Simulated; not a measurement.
## Ionisation potential and electron affinity of PtSe2/PtSe2 (1T bilayer)

Wanted: ionisation potential and electron affinity of PtSe2/PtSe2 (1T bilayer) from density functionals and G0W0.

Main program and level: unnamed code; density functionals and G0W0, plane waves, PAW, Coulomb interaction cut off across the vacuum.

This is a report of a sequence of runs, with most program output left out.

## Step 1: Starting point

The cell holds 6 atoms: 2 Pt and 4 Se. Its edges and angles: a = 3.710 Å, b = 3.710 Å, c = 40.900 Å, α = 90.0°, β = 90.0°, γ = 120.0°. It derives from Pt1Se2. Regions: layer 1 (PtSe2), 3 atoms (1 Pt and 2 Se); layer 2 (PtSe2), 3 atoms (1 Pt and 2 Se). Vacuum lies along c.

The structure was relaxed with PBE-D3(BJ). In the band run's own cell and settings the largest force is 0.09 eV/Å. The runs that relaxed it are not among those shown. Spin-orbit coupling is left out unless a step names it. The Coulomb interaction is cut off across the vacuum.

## Step 2: PBE, 6×6×1 mesh

Levels along a band path, at the cheap level, show where the edges lie and whether the meshes to come will hold them.

This step: DFT, PBE, plane waves, PAW; PAW set soft_1.

input.yaml

```yaml
crystal:
  lattice:
    - [3.7100968626, 0.0, 0.0]
    - [-1.8550484313, 3.2130381335, 0.0]
    - [0.0, 0.0, 40.9]
  atoms:
    - { symbol: Pt, position: [0.0, 0.0, 0.4244018196] }
    - { symbol: Se, position: [0.3333333333, 0.6666666667, 0.4566401217] }
    - { symbol: Se, position: [0.6666666667, 0.3333333333, 0.3920649557] }
    - { symbol: Pt, position: [0.6666666667, 0.3333333333, 0.5755981804] }
    - { symbol: Se, position: [0.0, 0.0, 0.6079350443] }
    - { symbol: Se, position: [0.3333333333, 0.6666666667, 0.5433598783] }
  periodic: [true, true, false]
kpoints:
  mp_grid: { grid: [6, 6, 1] }
  band_path:
    path:
      - [0, 0, 0]
      - [0.5, 0, 0]
      - [0.3333333333333, 0.3333333333333, 0]
      - [0, 0, 0]
    npoints: 10
hamiltonian:
  xc: pbe
  pseudopotentials: { kind: paw, paw: { folder: soft_1 } }
scf:
  occupations: { method: fermi_dirac, width: 0.02 }
  n_extra_bands: 6
output:
  eigenvalues: true
  forces: true
  stress: true
  write_density: true
  write_potential: true
  elf: true
  volumetric_format: npy
```

Run with:

```console
> dft run input.yaml --threads 3 --pin off --max-ram 92160MiB --backend cuda --events-out ev --progress --plain --runs-dir out --devices 1 --max-vram 13GiB
```

Run time: 15 s. Hardware: 1 × NVIDIA H100 80GB HBM3 (shared by 6 runs) with 3 threads of AMD EPYC 7R13 (Zen 3), shared host; peak memory 1.1 GiB.

This step gave:

* filled bands: 50
* gap: 0.8369 eV
* valence top at: k = (0.100, 0.100, 0.000)
* conduction bottom at: k = (0.250, 0.000, 0.000)
* least direct gap: 1.022 eV
* cell height: 40.9 Å
* thickness between outer atoms: 8.829 Å
* ionisation potential (top face): 5.304 eV
* electron affinity (top face): 4.467 eV

The gap is indirect, with the least direct gap 0.19 eV higher.

Planar mean of the electrostatic potential energy against height above the sheet's middle:

```tsv
height above the sheet's middle (Å)	planar mean of the electrostatic potential energy (eV)
-8.5	-5.1e-4
-8.0	-0.00180
-7.5	-0.00671
-7.0	-0.0262
-6.5	-0.105
-6.0	-0.432
-5.5	-1.85
-5.0	-6.16
-4.5	-7.16
-4.0	-10.1
-3.5	-15.7
-3.0	-17.5
-2.5	-14.1
-2.0	-8.45
-1.5	-7.08
-1.0	-4.58
-0.5	-1.20
0.0	-0.574
0.5	-1.20
1.0	-4.58
1.5	-7.08
2.0	-8.45
2.5	-14.1
3.0	-17.5
3.5	-15.7
4.0	-10.1
4.5	-7.16
5.0	-6.16
5.5	-1.85
6.0	-0.432
6.5	-0.105
7.0	-0.0262
7.5	-0.00671
8.0	-0.00180
8.5	-5.1e-4
```

## Step 3: HSE06, 6×6×1 mesh

The screened hybrid is the usual rung above semilocal functionals: a quarter of exact exchange, cut off beyond a few ångström.

This step: DFT, HSE06, plane waves, PAW; PAW set soft_1.

input.yaml, as its differences from that of step 2:

```diff
@@ -17,12 +17,14 @@
     path:
-      - [0, 0, 0]
-      - [0.5, 0, 0]
-      - [0.3333333333333, 0.3333333333333, 0]
-      - [0, 0, 0]
-    npoints: 10
+      - [0.0, 0.0, 0.0]
+      - [0.5, 0.0, 0.0]
+      - [0.3333333333, 0.3333333333, 0.0]
+      - [0.1, 0.1, 0.0]
+      - [0.25, 0.0, 0.0]
+      - [0.2, 0.0, 0.0]
+    npoints: 1
 hamiltonian:
-  xc: pbe
+  xc: hse06
   pseudopotentials: { kind: paw, paw: { folder: soft_1 } }
 scf:
-  occupations: { method: fermi_dirac, width: 0.02 }
+  occupations: { method: fixed }
   n_extra_bands: 6
@@ -30,7 +32 @@
   eigenvalues: true
-  forces: true
-  stress: true
-  write_density: true
-  write_potential: true
-  elf: true
-  volumetric_format: npy
```

Wall time 57 s (1 × NVIDIA H100 80GB HBM3 (shared by 6 runs) with 3 threads); peak memory 2.1 GiB.

Numbers from this step:

```yaml
gap: 1.402 eV
valence_top_at: k = (0.100, 0.100, 0.000)
conduction_bottom_at: k = (0.250, 0.000, 0.000)
least_direct_gap: 1.579 eV
cell_height: 40.9 Å
thickness_between_outer_atoms: 8.829 Å
ionisation_potential_top_face: 5.783 eV
electron_affinity_top_face: 4.380 eV
exact_exchange_fraction: 0.25
```

The gap stands +0.57 eV against PBE.

## Step 4: G0W0@PBE, 373 bands, 6×6×1 mesh

G0W0 replaces the xc potential by the self-energy, built once from these orbitals. Only a window of levels is corrected, while the sums run over the empty bands that the input names. This step takes PAW set soft_1 files.

This step: G0W0 on PBE, plane waves, PAW; PAW set soft_1.

input.yaml, as its differences from that of step 3:

```diff
@@ -15,13 +15,4 @@
   mp_grid: { grid: [6, 6, 1] }
-  band_path:
-    path:
-      - [0.0, 0.0, 0.0]
-      - [0.5, 0.0, 0.0]
-      - [0.3333333333, 0.3333333333, 0.0]
-      - [0.1, 0.1, 0.0]
-      - [0.25, 0.0, 0.0]
-      - [0.2, 0.0, 0.0]
-    npoints: 1
 hamiltonian:
-  xc: hse06
+  xc: pbe
   pseudopotentials: { kind: paw, paw: { folder: soft_1 } }
@@ -29,4 +20,7 @@
   occupations: { method: fixed }
-  n_extra_bands: 6
-output:
-  eigenvalues: true
+gw:
+  n_empty_bands: 323
+  ecut_chi: 44
+  qp_bands: [v2, c2]
+  qp_kpoints: band_edges
+  screening: { model: contour_deformation }
```

Elapsed: 38 s, on 1 × NVIDIA H100 80GB HBM3 (shared by 6 runs) with 3 threads; peak memory 1.8 GiB; 60 s of CPU time.

This step gave:

```yaml
bands_summed: 373
plane_waves_in_the_screening_matrix: 285
g0w0_gap_on_the_mesh: 1.772 eV
k_of_the_valence_top: 0, 0.1667, 0
k_of_the_conduction_bottom: 0, 0.1667, 0
starting_gap_on_the_mesh: 1.198 eV
least_direct_g0w0_gap_on_the_computed_points: 1.772 eV
```

The gap on the mesh goes from 1.20 eV to 1.77 eV, a correction of +0.57 eV. Between the two edge states, bare exchange in place of the xc potential would open the gap by 4.60 eV, and correlation takes back 4.02 eV. The start differs from the 0.84 eV found before because this mesh misses an edge.

## Step 5: G0W0@PBE, 842 bands, 6×6×1 mesh

Another rung: the empty bands reach about as high as the screening cutoff, so the two stay in balance.

input.yaml, as its differences from that of step 4:

```diff
@@ -20,5 +20,6 @@
   occupations: { method: fixed }
+  convergence: { dr2_threshold: 1.0e-10 }
 gw:
-  n_empty_bands: 323
-  ecut_chi: 44
+  n_empty_bands: 792
+  ecut_chi: 80.0
   qp_bands: [v2, c2]
```

Wall time 94 s (1 × NVIDIA H100 80GB HBM3 (shared by 6 runs) with 3 threads); peak memory 3.1 GiB.

This step gave:

- bands summed: 842
- plane waves in the screening matrix: 809
- G0W0 gap on the mesh: 1.836 eV
- k of the valence top: 0, 0.1667, 0
- k of the conduction bottom: 0, 0.1667, 0
- starting gap on the mesh: 1.198 eV
- least direct G0W0 gap on the computed points: 1.836 eV

Against the run with 6×6×1 mesh, 323 empty bands, screening to 44 eV, PAW set soft_1 files, the gap moves by +0.06 eV.

## Step 6: Edges on one scale

Energies in eV below the vacuum level of the top face. Times are wall times on 1 × NVIDIA H100 80GB HBM3 (shared by 6 runs) with 3 threads of AMD EPYC 7R13 (Zen 3), shared host, good to a factor of about two.

```tsv
level	mesh	ionisation potential	electron affinity	difference	time
PBE	6×6×1	5.30	4.47	0.84	15 s
HSE06	6×6×1	5.78	4.38	1.40	57 s
G0W0@PBE, 373 bands	6×6×1	5.30	3.53	1.77	38 s
G0W0@PBE, 842 bands	6×6×1	5.61	3.77	1.84	94 s
```

## Step 7: Results

```json
{
  "PBE": "IP 5.30 eV, EA 4.47 eV",
  "HSE06": "IP 5.78 eV, EA 4.38 eV",
  "G0W0@PBE, 842 bands (short of the band limit)": "IP 5.61 eV, EA 3.77 eV",
  "estimated G0W0 limit": "IP 5.85 eV, EA 3.96 eV",
  "known limits": "not at the basis limit; coarse mesh for a sheet; no spin polarisation; d states lean on the start; no spin-orbit coupling"
}
```

What this shows: From 373 to 842 bands the ionisation potential grows by +0.31 eV while the gap changes by +0.06 eV. A line in one over the bands estimates limits of 5.85 eV and 3.96 eV. The 6×6×1 mesh misses a band edge: over a band path and the mesh of a run apart the PBE gap is 0.84 eV, so the G0W0 gap over the zone may lie about 0.36 eV below its value on the mesh. Absolute G0W0 levels, the valence edge above all, usually converge more slowly with bands than the gap, and all values hold for this one mesh. The mesh in the plane is coarse for a sheet; gap and any exciton binding can still move on denser ones. The runs have no spin polarisation. For a closed low-spin shell that is the natural state; where a d or f shell is open it is a constraint, and the gap is then not the crystal's own. With d states at the gap, one-shot GW leans hard on its start. The many-body steps are scalar-relativistic: spin-orbit coupling is not in them.

[Paths, hosts, dates, memory and timing lines, banners, echoed tables and standing remarks are left out of the program output.]

[Logs are printed without paths, hosts, clocks, repeated set-up lines and the standing remarks that a program may print on its own settings, such as how far it seeks lower states.]

[Runs of the session that timed out or met a known fault of the program may be left out.]

[Cells called generated may have been cut or substituted from an entry of the Crystallography Open Database or the Materials Project.]

[Hosts, paths, dates, database ids (printed as entryN), source tags and the programs' standing remarks are cut or masked in the printed files.]
